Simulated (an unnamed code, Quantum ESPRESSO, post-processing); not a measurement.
Computed results, one entry a study.

```json
{"subject": "Work function of Pd(100), 5 layers, one monolayer of Cl on top sites", "lattice_ang": [[2.7506, 0.0, 0.0], [0.0, 2.7506, 0.0], [0.0, 0.0, 26.78]], "atoms": [["Pd", 0.0, 0.0, 0.8086], ["Pd", 0.5, 0.5, 0.8812], ["Pd", 0.0, 0.0, 0.9539], ["Pd", 0.5, 0.5, 0.0294], ["Pd", 1.0, 0.0, 0.1052], ["Cl", 1.0, 0.0, 0.1914]], "method": "plane-wave DFT, PBE, GBRV ultrasoft pseudopotentials (and 3 further levels or steps)", "program": "unnamed code, Quantum ESPRESSO 7.5 and post-processing", "settings_of_one_run": "cutoff 40 Ry, smearing, Marzari-Vanderbilt smearing, smearing width 0.02 Ry, assume isolated esm, esm bc bc1, SCF threshold 1.00e-7 Ry, gbrv-pbe-1.5 potentials, 10×10×1 k-mesh, mpi ranks 4, pools 4, omp threads 1", "notes": "This run has no spin polarisation although its electron count is odd. The program’s warnings: large negative density.", "results": {"covered_face_by_esm": "5.68 eV", "covered_face_by_dft": "5.69 eV"}}
```

Measured cost of this study's runs, whether or not they are used above (Pd5Cl, 6 atoms, k-mesh 10×10×1), on shared hosts:

| program | run | level | cutoff | hardware | wall time |
| --- | --- | --- | --- | --- | --- |
| unnamed code | relaxation of atoms | PBE | 420 eV | 4 threads of Arm Neoverse V2 | 19 s |

[Logs are printed without paths, hosts, clocks, repeated set-up lines and the standing remarks that a program may print on its own settings, such as how far it seeks lower states.]

[Hosts, paths, dates, database ids (printed as entryN), source tags and the programs' standing remarks are cut or masked in the printed files.]

[Maps of the electrostatic potential energy from the unnamed code leave out the sawtooth potential of an applied field or a dipole correction, so their vacuum need not be flat; planar profiles and work functions include it.]
